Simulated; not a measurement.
## Twisted graphene double bilayer, 46.83° (152 atoms): cheaper and dearer calculations compared

One fixed geometry of twisted graphene double bilayer, 46.83° (152 atoms) is solved on a ladder of settings.

Program: an electronic-structure code. Level of theory: Kohn-Sham DFT, PBE+D3(BJ), PAW (set soft_2), plane waves. Results are calculated unless marked as measured.

**1. Starting point**

The cell holds 152 atoms: 152 C. Its edges and angles: a = 10.723 Å, b = 10.723 Å, c = 24.180 Å, α = 90.0°, β = 90.0°, γ = 120.0°. It derives from C (graphene). Graphene (a = 2.46 Å) under graphene (a = 2.46 Å), double bilayer, commensurate cell of 19 unit cells a layer, twist 46.83 deg; facing planes 3.33, 3.52, 3.33 Å apart as built; 14 Å of vacuum; minimised with a classical potential. Regions: layer 1, 38 atoms (38 C); layer 2, 38 atoms (38 C); layer 3, 38 atoms (38 C); layer 4, 38 atoms (38 C). Vacuum lies along c.

**2. Plane-wave single point**

The first run fixes the reference, at a cutoff of 420 eV.

File input.yaml:

```yaml
crystal:
  lattice:
    - [10.7229, 0.0, 0.0]
    - [-5.36145, 9.2863, 0.0]
    - [0.0, 0.0, 24.18]
  atoms:
    - { symbol: C, position: [0.17544, 0.77193, 0.29088] }
    - { symbol: C, position: [0.19298, 0.64912, 0.29085] }
    - { symbol: C, position: [0.2807, 0.03509, 0.29088] }
    - { symbol: C, position: [0.29825, 0.91228, 0.29084] }
    - { symbol: C, position: [0.12281, 0.14035, 0.29088] }
    - { symbol: C, position: [0.14035, 0.01754, 0.29084] }
    - { symbol: C, position: [0.22807, 0.40351, 0.29088] }
    - { symbol: C, position: [0.24561, 0.2807, 0.29084] }
    - { symbol: C, position: [0.33333, 0.66667, 0.29088] }
    - { symbol: C, position: [0.35088, 0.54386, 0.29085] }
    - { symbol: C, position: [0.4386, 0.92982, 0.29088] }
    - { symbol: C, position: [0.45614, 0.80702, 0.29085] }
    - { symbol: C, position: [0.38596, 0.29825, 0.29087] }
    - { symbol: C, position: [0.40351, 0.17544, 0.29083] }
    - { symbol: C, position: [0.49123, 0.5614, 0.29088] }
    - { symbol: C, position: [0.50877, 0.4386, 0.29083] }
    - { symbol: C, position: [0.59649, 0.82456, 0.29088] }
    - { symbol: C, position: [0.61404, 0.70175, 0.29084] }
    - { symbol: C, position: [0.70175, 0.08772, 0.29087] }
    - { symbol: C, position: [0.7193, 0.96491, 0.29084] }
    - { symbol: C, position: [0.54386, 0.19298, 0.29086] }
    - { symbol: C, position: [0.5614, 0.07018, 0.29083] }
    - { symbol: C, position: [0.64912, 0.45614, 0.29086] }
    - { symbol: C, position: [0.66667, 0.33333, 0.29082] }
    - { symbol: C, position: [0.75439, 0.7193, 0.29088] }
    - { symbol: C, position: [0.77193, 0.59649, 0.29083] }
    - { symbol: C, position: [0.85965, 0.98246, 0.29088] }
    - { symbol: C, position: [0.87719, 0.85965, 0.29084] }
    - { symbol: C, position: [0.80702, 0.35088, 0.29086] }
    - { symbol: C, position: [0.82456, 0.22807, 0.29083] }
    - { symbol: C, position: [0.91228, 0.61404, 0.29087] }
    - { symbol: C, position: [0.92982, 0.49123, 0.29083] }
    [... 114 atom lines left out ...]
    - { symbol: C, position: [0.92983, 0.43859, 0.70917] }
    - { symbol: C, position: [0.94737, 0.57894, 0.70913] }
    - { symbol: C, position: [0.77193, 0.17544, 0.70917] }
    - { symbol: C, position: [0.78947, 0.31579, 0.70914] }
    - { symbol: C, position: [0.82456, 0.59649, 0.70917] }
    - { symbol: C, position: [0.84211, 0.73684, 0.70912] }
kpoints:
  mp_grid: { grid: [2, 2, 1] }
hamiltonian:
  xc: pbe
  dispersion: d3bj
scf:
  occupations: { method: gaussian, width: 0.025 }
output:
  forces: true
  populations: true
  dos:
    method: { smearing: { sigma: 0.15 } }
    de: 0.1
    projected:
      site_lists:
        C: [C]
        layer_1: [0, 1, 2, 3, 4, 5, 6, 7, 8, 9, 10, 11, 12, 13, 14, 15, 16, 17, 18, 19, 20, 21, 22, 23, 24, 25, 26, 27, 28, 29, 30, 31, 32, 33, 34, 35, 36, 37]
        layer_2: [38, 39, 40, 41, 42, 43, 44, 45, 46, 47, 48, 49, 50, 51, 52, 53, 54, 55, 56, 57, 58, 59, 60, 61, 62, 63, 64, 65, 66, 67, 68, 69, 70, 71, 72, 73, 74, 75]
        layer_3: [76, 77, 78, 79, 80, 81, 82, 83, 84, 85, 86, 87, 88, 89, 90, 91, 92, 93, 94, 95, 96, 97, 98, 99, 100, 101, 102, 103, 104, 105, 106, 107, 108, 109, 110, 111, 112, 113]
        layer_4: [114, 115, 116, 117, 118, 119, 120, 121, 122, 123, 124, 125, 126, 127, 128, 129, 130, 131, 132, 133, 134, 135, 136, 137, 138, 139, 140, 141, 142, 143, 144, 145, 146, 147, 148, 149, 150, 151]
  eigenvalues: true
  write_density: true
  write_potential: true
  volumetric_format: npy
```

Run with:

```
> dft run input.yaml --threads 8 --pin off --max-ram 15872MiB --backend cpu --events-out ev --progress --plain --runs-dir out
```

Numbers of over 12 decimals in the logs are rounded to 6 here.

What it wrote:

```text
Warning: the atoms were moved onto the symmetric positions of the space group found under crystal.symmetry.tolerance 1.0e-5 (fractional; no operation is sought that the atoms, as they stand in a round, miss by more than twice it, and no atom is moved by as much as it), and the run uses the moved positions. [...]
Engine: dft, x86_64-unknown-linux-gnu
Pseudopotentials: kind: paw
Pseudopotential: C, paw, valence charge 4, recommended cutoff 420 eV (normal), C.paw
[... 5 lines on functional and potentials left out ...]
Crystal: 152 atoms, lattice volume = 2407.749 Å³
Basis set: ecut = 420 eV, 46947 PW (Γ), exchange–correlation on 144×144×324 points (8 copies of the dense FFT grid, shifted against one another)
Bands: 456, of which v1, the nominal top of the filled ones, is band 304 counted from 1 (303 counted from 0)
Symmetry: 6 space group operations
Space group: P321 (ITA 150), of the structure as read, at distance tolerance 1.3e-4 Å
k-points: 2 of 4
[... 3 lines on functional and potentials left out ...]
Initial density: superposition of atomic densities (neutral atoms: chi_scale 0, normalization atom), corrected by the library's trained network
Initial wavefunctions: pseudopotential atomic-orbital guess
Functional: x = pbe(κ = 0.804, μ = 0.219515), c = pbe(β = 0.066725)
SCF iter   1: F=—  HF=-38162.642350 eV  |F-HF|=—  |Δ(HF+E_count)|=         —  Δρ=2.32e-3  dr2=1.39e-1  ethr=1.77e-3  ⟨swp⟩=6.5  Hψ=4417  notcnv=0  defer=216
preconditioner: auto → Resta (q_TF=auto, 2.169 Å⁻¹)  ε∞=2.5  [insulator: Δε(μ)=1.577 eV  Ē_g=15.425 eV  σ=0.025 eV  W_gap=1.00  n_scr=412 (ndim 8)  ℏωp=18.7 eV  f_vac=0.442  D(μ)=0.00/eV (n_scr^D=0)  ε∞_Penn≈2.5  vacuum switching on, ρ_ref=1.7e-2 e/Å³]
SCF iter   2: F=—  HF=-38162.642232 eV  |F-HF|=—  |Δ(HF+E_count)|=   1.17e-4  Δρ=1.20e-3  dr2=3.57e-2  ethr=2.29e-5  ⟨swp⟩=2.0  Hψ=1470  notcnv=0  defer=284
SCF iter   3: F=—  HF=-38162.645047 eV  |F-HF|=—  |Δ(HF+E_count)|=   2.81e-3  Δρ=3.20e-4  dr2=3.45e-3  ethr=5.87e-6  ⟨swp⟩=2.0  Hψ=1256  notcnv=0  defer=284
SCF iter   4: F=—  HF=-38162.644619 eV  |F-HF|=—  |Δ(HF+E_count)|=   4.28e-4  Δρ=1.16e-4  dr2=3.79e-4  ethr=5.68e-7  ⟨swp⟩=2.0  Hψ=1084  notcnv=0  defer=284
SCF iter   5: F=—  HF=-38162.644983 eV  |F-HF|=—  |Δ(HF+E_count)|=   3.64e-4  Δρ=4.38e-5  dr2=1.46e-4  ethr=6.24e-8  ⟨swp⟩=2.0  Hψ=1142  notcnv=0  defer=284
SCF iter   6: F=—  HF=-38162.644901 eV  |F-HF|=—  |Δ(HF+E_count)|=   8.27e-5  Δρ=1.62e-5  dr2=8.42e-6  ethr=2.40e-8  ⟨swp⟩=2.0  Hψ=968  notcnv=0  defer=284
SCF iter   7: F=—  HF=-38162.648262 eV  |F-HF|=—  |Δ(HF+E_count)|=   3.36e-3  Δρ=5.58e-6  dr2=1.04e-6  ethr=1.39e-9  ⟨swp⟩=3.0  Hψ=1390  notcnv=0  defer=284
iter 8 met the thresholds in force, and the SCF goes on: an eigenvalue changes by 13.11 meV, over its tolerance of 10.00 meV (output.eigenvalues, Limitations)
SCF iter   8: F=-38162.648263 eV  HF=-38162.648262 eV  |F-HF|=6.72e-7  |Δ(HF+E_count)|=   4.22e-7  Δρ=1.96e-6  dr2=5.96e-8  ethr=1.64e-11  ⟨swp⟩=36.0  Hψ=12387  notcnv=0
SCF iter   9: F=-38162.648263 eV  HF=-38162.648263 eV  |F-HF|=4.00e-10  |Δ(HF+E_count)|=   6.91e-7  Δρ=3.12e-7  dr2=3.49e-9  ethr=9.80e-12  ⟨swp⟩=14.5  Hψ=6464  notcnv=0
SCF 1 converged in 9 iterations: F = -38162.648263 eV  dr2 = 3.49e-9
  greatest PAW one-centre occupation: 0.674 electrons in one spin orbital (limit 2), on the C atom at site 101 (counted from 0), in its partial waves of l = 0
WARN: The output density's exchange-correlation potential varies sharply where the density is thin. Do not read a vacuum level from v_tot or v_xc, or from such a field of the output density. On a cell that repeats whose density bears no net charge and no dipole along the vacuum's axis use v_es (v_loc + v_h of the components); [...]
SCF converged after 9 iterations
an eigenvalue changed by more than its tolerance at an iteration that met the thresholds in force, so the SCF went on 1 time: the last check found none over its tolerance
Free energy (F): -38162.648263 eV
Harris-Foulkes:  -38162.648263 eV  (|F-HF|=4.00e-10)
Internal energy: -38162.648263 eV  (E = F + TS)
E sigma→0 (E₀):  -38162.648263 eV
Fermi energy:    2.011339 eV
--- Per-component energies (eV) ---
  E_band       = -4347.820450
  E_kinetic    = 13847.990486
  E_local      = -306196.807252  (includes V_loc(G=0)·N_el)
  E_nonlocal   = 4156.930412
  E_hartree    = 146963.053325
  E_xc         = -7304.531655
  E_vxc        = -9044.444176  (∫ρ·V_xc dr)
  E_paw        = -15103.133000  (= ΣΔE_a)
  E_vpaw       = -1037.609244  (= ΣTr[D̂ρ^β])
  E_aug_tail   = 0.001151  (compensation charges beyond the density's cutoff)
  E_ewald      = 125494.704942
  E_disp       = -20.856673  (pairwise vdW)
  E_smearing   = -0.000000  (= −TS)
  E_closure    = -0.000000  (closes the sum)
  Σ components = -38162.648263   (vs F -38162.648263, Δ=0.00e0)
--- Forces (eV/Å), atoms counted from 1 ---
  atom   1  C      0.00077115     0.00095619    -0.02218444
  atom   2  C      0.00025391     0.00068093     0.01456058
  atom   3  C     -0.00002100    -0.00005045    -0.02502568
  atom   4  C     -0.00030752    -0.00127626     0.01828851
  atom   5  C     -0.00116609    -0.00072942    -0.02351520
  atom   6  C      0.00061307    -0.00029314     0.01871996
  atom   7  C     -0.00121366     0.00018974    -0.02218444
  atom   8  C      0.00115159     0.00044109     0.01732061
  atom   9  C      0.00000000    -0.00000000    -0.01932330
  atom  10  C     -0.00071666    -0.00012058     0.01456058
  atom  11  C     -0.00030595     0.00167892    -0.02354203
  atom  12  C      0.00046275    -0.00056036     0.01456058
  atom  13  C      0.00055647     0.00035539    -0.02294460
  atom  14  C      0.00086861     0.00113973     0.01785432
[...]
atom 151  C      0.00069228     0.00041202    -0.01764953
  atom 152  C     -0.00030595    -0.00167892     0.02354203
  max |Σ_I F_I| component: 9.71e-17 eV/Å
--- Band table (eV) ---
  k-point 0: bands = ["-17.6762", "-17.5971", "-17.5083", "-17.4413", [... 440 levels ...], "10.4172", "10.5354", "10.5354", "10.5354", "10.5357", "10.5357", "10.5357", "10.7023", "10.7023", "10.7023", "10.7024", "10.7024"]
  k-point 1: bands = ["-17.3635", "-17.3612", "-17.2851", "-17.2840", [... 440 levels ...], "10.6274", "10.6301", "10.6481", "10.6497", "10.6731", "10.6769", "10.6790", "10.6827", "10.7407", "10.7409", "10.7502", "10.7503"]
--- Löwdin populations: 152 sites ---
  site symbol       q [e]
     0      C      3.9629
     1      C      3.9594
     2      C      3.9629
[...]
151      C      3.9629
  spilling = 0.009194 (of n_electrons = 608.000000)
```

Elapsed: 48 s, on 8 threads of Intel Xeon Platinum 8488C (Sapphire Rapids), shared host; peak memory 10 GiB.

The program notes that positions were snapped to a detected symmetry and the exchange-correlation potential is rough where the density is thin.

Numbers from this run:

```yaml
free_energy: -38162.6483 eV
free_energy_per_atom: -251.0701 eV/atom
scf_cycles: 9
r_m_s_force_component: 0.01343 eV/Å
longest_force: 0.04452 eV/Å
fermi_energy: 2.011 eV
potential_in_mid_vacuum_over_the_fermi_level: 4.266 eV
potential_4p5_a_over_the_upper_face: 4.267 eV
potential_4p5_a_under_the_lower_face: 4.266 eV
spilling_of_the_projection: 0.009194
```

The r.m.s. force component of 0.013 eV/Å sets the scale for the differences below.

**3. Spin polarised**

Spin is switched on, but no starting moments are typed.

Changes to input.yaml since step 2:

```diff
@@ -14,2 +14,3 @@
   occupations: { method: gaussian, width: 0.025 }
+  lower_state_search: "off"
 output:
@@ -28,4 +29,3 @@
   eigenvalues: true
-  write_density: true
-  write_potential: true
-  volumetric_format: npy
+magnetization:
+  spin_polarized: true
```

What it wrote:

```text
[...]
Crystal: 152 atoms, lattice volume = 2407.749 Å³
Basis set: ecut = 420 eV, 46947 PW (Γ), exchange–correlation on 144×144×324 points (8 copies of the dense FFT grid, shifted against one another)
Bands: 456, of which v1, the nominal top of the filled ones, is band 304 counted from 1 (303 counted from 0)
Symmetry: 6 space group operations
[...]
k-points: 2 of 4
[...]
SCF iter   1: F=—  HF=-38243.795431 eV  |F-HF|=—  |Δ(HF+E_count)|=         —  Δρ=4.89e-2 (↑4.89e-2 ↓4.89e-2)  dr2=2.03e2  dr2_m=0.00e0  M=0.000 μB ∫|m|=0.000 μB  β_m=0.30  ethr=3.10e-3  ⟨swp⟩=7.0  Hψ=4680  notcnv=0  defer=162
[...]
spin=Collinear: Resta preconditioning applied to the charge; magnetization (m = ρ↑ − ρ↓) channel mixes plain (no charge-response kernel on spin).
SCF iter   2: F=—  HF=-38198.838738 eV  |F-HF|=—  |Δ(HF+E_count)|=    4.50e1  Δρ=3.30e-2 (↑3.30e-2 ↓3.30e-2)  dr2=9.29e1  dr2_m=0.00e0  M=0.000 μB ∫|m|=0.000 μB  β_m=0.61  ethr=3.10e-3  ⟨swp⟩=2.0  Hψ=1678  notcnv=0  defer=284
SCF iter   3: F=—  HF=-38150.238409 eV  |F-HF|=—  |Δ(HF+E_count)|=    4.86e1  Δρ=6.81e-3 (↑5.56e-3 ↓6.81e-3)  dr2=2.67e-1  dr2_m=7.06e-1  M=12.000 μB ∫|m|=12.018 μB  ethr=3.10e-3  ⟨swp⟩=3.0  Hψ=1276  notcnv=0  defer=284
[...]
SCF iter  11: F=—  HF=-38162.648263 eV  |F-HF|=—  |Δ(HF+E_count)|=   2.81e-6  Δρ=1.25e-6 (↑1.25e-6 ↓1.25e-6)  dr2=2.52e-7  dr2_m=0.00e0  M=0.000 μB ∫|m|=0.000 μB  β_m=0.64  ethr=6.08e-10  ⟨swp⟩=2.0  Hψ=1236  notcnv=0  defer=274
SCF iter  12: F=-38162.648263 eV  HF=-38162.648263 eV  |F-HF|=1.26e-9  |Δ(HF+E_count)|=   4.73e-8  Δρ=2.74e-7 (↑2.74e-7 ↓2.74e-7)  dr2=6.31e-9  dr2_m=0.00e0  M=0.000 μB ∫|m|=0.000 μB  ethr=1.64e-11  ⟨swp⟩=16.5  Hψ=5316  notcnv=0
SCF 1 converged in 12 iterations: F = -38162.648263 eV  dr2 = 6.31e-9
[...]
SCF converged after 12 iterations
Magnetization: 0.0000 μB (304.0000 up, 304.0000 down)
Absolute magnetization: 0.0000 μB (∫|ρ↑−ρ↓|)
[...]
Per-site moments (μB) at R_I (Å): [(0.0, 0.585864), (0.0, 0.585856), (0.0, 0.585856), (0.0, 0.585867), (0.0, 0.585861), (0.0, 0.585867), (0.0, 0.585864), (0.0, 0.585861), [...]
Free energy (F): -38162.648263 eV
[...]
Internal energy: -38162.648263 eV  (E = F + TS)
E sigma→0 (E₀):  -38162.648263 eV
Fermi energy:    2.011341 eV
[...]
Σ components = -38162.648263   (vs F -38162.648263, Δ=0.00e0)
--- Forces (eV/Å), atoms counted from 1 ---
  atom   1  C      0.00076713     0.00095886    -0.02217667
  atom   2  C      0.00025367     0.00068033     0.01456874
  atom   3  C     -0.00002629    -0.00005241    -0.02501860
  atom   4  C     -0.00031288    -0.00127268     0.01829614
[...]
atom 152  C     -0.00030677    -0.00167954     0.02353476
  max |Σ_I F_I| component: 1.94e-16 eV/Å
--- Band table (eV) ---
[...]
--- Löwdin populations: 152 sites ---
  site symbol       q [e]    m [muB]
     0      C      3.9629     0.0000
     1      C      3.9594     0.0000
     2      C      3.9629     0.0000
[...]
151      C      3.9629     0.0000
  spilling = 0.009194 (of n_electrons = 608.000000)
```

It took 55 s on 8 threads; peak memory 11 GiB; 6.7 min of CPU time.

The program notes that spin was on with no starting moments and it cut back its work space to fit the memory limit.

Keys that differ from the reference: magnetization.spin_polarized = true and scf.lower_state_search = "off".

Forces differ from the reference by 0.005 meV/Å r.m.s. The run ended on the unpolarised solution; from a start without moments that doesn't show that none is preferred.

Read from the output:

```
free energy                : -38162.6483 eV
free energy per atom       : -251.0701 eV/atom
SCF cycles                 : 12
r.m.s. force component     : 0.01343 eV/Å
longest force              : 0.04452 eV/Å
Fermi energy               : 2.011 eV
spilling of the projection : 0.009194
```

The mean of these charges, 0.037 e, is only the charge that the projection spills.

Löwdin charges by element (they lack the spilled electrons, 0.037 e an atom on average):

```tsv
element	coordination	atoms	mean charge (e)	spread	least	most
C	all	152	0.0368	0.0028	0.0318	0.0407
```

By region:

```tsv
region	atoms	mean length of the force (eV/Å)
layer 1	38	0.02
layer 2	38	0.023
layer 3	38	0.023
layer 4	38	0.02
```

States in the cell by windows of 1 eV, zero at the Fermi level; the larger projections on atomic orbitals stand beside the total:

```tsv
from (eV)	to (eV)	total up	total down	C p	layer 1	layer 4	layer 2	layer 3
-18	-17	12.5	12.5	8.8	6.1	6.1	6.2	6.2
-17	-16	7.3	7.3	5.8	3.5	3.5	3.6	3.6
-16	-15	16.5	16.5	14.5	8.2	8.2	8.1	8.1
-15	-14	13.8	13.8	11.8	6.8	6.8	6.9	6.9
-14	-13	11.9	11.9	14.1	5.9	5.9	5.9	5.9
-13	-12	9.8	9.8	13.1	4.9	4.9	4.8	4.8
-12	-11	18.0	18.0	24.5	8.9	8.9	8.9	8.9
-11	-10	8.4	8.4	12.7	4.1	4.1	4.2	4.2
-10	-9	10.1	10.1	16.6	5.0	5.0	5.1	5.1
-9	-8	24.7	24.7	41.2	12.1	12.1	12.4	12.4
-8	-7	17.3	17.3	32.6	8.6	8.6	8.5	8.5
-7	-6	40.3	40.3	75.7	20.4	20.4	19.6	19.6
-6	-5	25.0	25.0	48.9	11.9	11.9	13.0	13.0
-5	-4	22.0	22.0	43.1	11.2	11.2	10.7	10.7
-4	-3	20.2	20.2	40.2	10.6	10.6	9.6	9.6
-3	-2	16.6	16.6	33.1	8.1	8.1	8.4	8.4
-2	-1	7.8	7.8	15.6	3.6	3.6	4.2	4.2
-1	0	2.7	2.7	5.4	1.4	1.4	1.3	1.3
0	1	3.1	3.1	6.2	1.4	1.4	1.7	1.7
1	2	12.4	12.4	24.0	6.1	6.1	5.9	5.9
2	3	10.6	10.6	20.5	5.1	5.1	5.1	5.1
3	4	15.0	15.0	24.7	6.2	6.2	6.2	6.2
4	5	9.0	9.0	7.9	1.8	1.8	2.1	2.1
```

Between -20 and -18 eV lie 38 more states.

The levels nearest the highest filled one (over half full), pooled over k-points and spins:

```tsv
level less the highest filled one (eV)	occupation
-0.0963	1
-0.0963	1
-8.0e-4	1
-8.0e-4	1
0	1
0	1
1.57	0
1.57	0
1.57	0
1.57	0
1.73	0
1.73	0
```

**4. JTH PAW set (780 eV)**

Another set of potentials is tried, to see how much of the result hangs on them. Both sets freeze the same number of core electrons. Besides, the cutoff goes from 420 to 780 eV.

This step: Kohn-Sham DFT, PBE+D3(BJ), PAW (jth set), plane waves.

Changes to input.yaml since step 3:

```diff
@@ -12,5 +12,5 @@
   dispersion: d3bj
+  pseudopotentials: { kind: paw, source: jth }
 scf:
   occupations: { method: gaussian, width: 0.025 }
-  lower_state_search: "off"
 output:
@@ -19,3 +19,3 @@
   dos:
-    method: { smearing: { sigma: 0.15 } }
+    method: { smearing: { sigma: 0.1 } }
     de: 0.1
@@ -29,3 +29 @@
   eigenvalues: true
-magnetization:
-  spin_polarized: true
```

What it wrote:

```text
[...]
Warning: <dir> the checks of this C dataset prove no rule for summing its radial tables, as where they were carried onto another mesh than they were made on, and Gregory's rule is taken, under which a leading mesh point left out moves its sums only by what lay on the interval it spanned. [...]
[...]
Crystal: 152 atoms, lattice volume = 2407.749 Å³
Basis set: ecut = 780 eV, 119217 PW (Γ), exchange–correlation on 288×288×640 points (8 copies of the dense FFT grid, shifted against one another)
Bands: 456, of which v1, the nominal top of the filled ones, is band 304 counted from 1 (303 counted from 0)
Symmetry: 6 space group operations
[...]
k-points: 2 of 4
[...]
SCF iter   1: F=—  HF=-38250.230955 eV  |F-HF|=—  |Δ(HF+E_count)|=         —  Δρ=9.69e-2  dr2=2.01e2  ethr=3.10e-3  ⟨swp⟩=7.0  Hψ=9882  notcnv=0  defer=226
[...]
SCF iter   9: F=—  HF=-38164.215912 eV  |F-HF|=—  |Δ(HF+E_count)|=   1.46e-7  Δρ=5.30e-6  dr2=3.71e-7  ethr=1.09e-9  ⟨swp⟩=3.0  Hψ=1927  notcnv=0  defer=284
SCF iter  10: F=-38164.215912 eV  HF=-38164.215912 eV  |F-HF|=5.11e-8  |Δ(HF+E_count)|=   3.06e-7  Δρ=1.39e-6  dr2=6.87e-8  ethr=1.64e-11  ⟨swp⟩=82.0  Hψ=13535  notcnv=0
SCF 1 converged in 10 iterations: F = -38164.215912 eV  dr2 = 6.87e-8
[...]
SCF converged after 10 iterations
the last check of whether an eigenvalue changes by more than its tolerance under the output density was not made (no_room)
Free energy (F): -38164.215912 eV
[...]
Internal energy: -38164.215912 eV  (E = F + TS)
E sigma→0 (E₀):  -38164.215912 eV
Fermi energy:    2.016062 eV
[...]
Σ components = -38164.215912   (vs F -38164.215912, Δ=0.00e0)
--- Forces (eV/Å), atoms counted from 1 ---
  atom   1  C      0.00080460     0.00095848    -0.02216773
  atom   2  C      0.00022248     0.00069433     0.01456534
  atom   3  C     -0.00005281    -0.00005760    -0.02502582
  atom   4  C     -0.00030672    -0.00133763     0.01830399
[...]
atom 152  C     -0.00029840    -0.00164726     0.02353560
  max |Σ_I F_I| component: 1.11e-16 eV/Å
--- Band table (eV) ---
[...]
--- Löwdin populations: 152 sites ---
  site symbol       q [e]
     0      C      3.9617
     1      C      3.9582
     2      C      3.9616
[...]
151      C      3.9617
  spilling = 0.009492 (of n_electrons = 608.000000)
```

Wall time 1.9 min (8 threads); peak memory 12 GiB.

The program notes that it cut back its work space to fit the memory limit. Further notices: radial quadrature taken.

Keys that differ from the reference: hamiltonian.pseudopotentials.kind = "paw" and hamiltonian.pseudopotentials.source = "jth".

Forces differ from the reference by 0.057 meV/Å r.m.s. It took 1.9 min and 10 cycles; the reference's time can't be set against it, since the two runs asked for unlike analyses.

(Part 1 of 3 ends here.)

[Logs are printed without paths, hosts, clocks, repeated set-up lines and the standing remarks that a program may print on its own settings, such as how far it seeks lower states.]

[Hosts, paths, dates, database ids (printed as entryN), source tags and the programs' standing remarks are cut or masked in the printed files.]
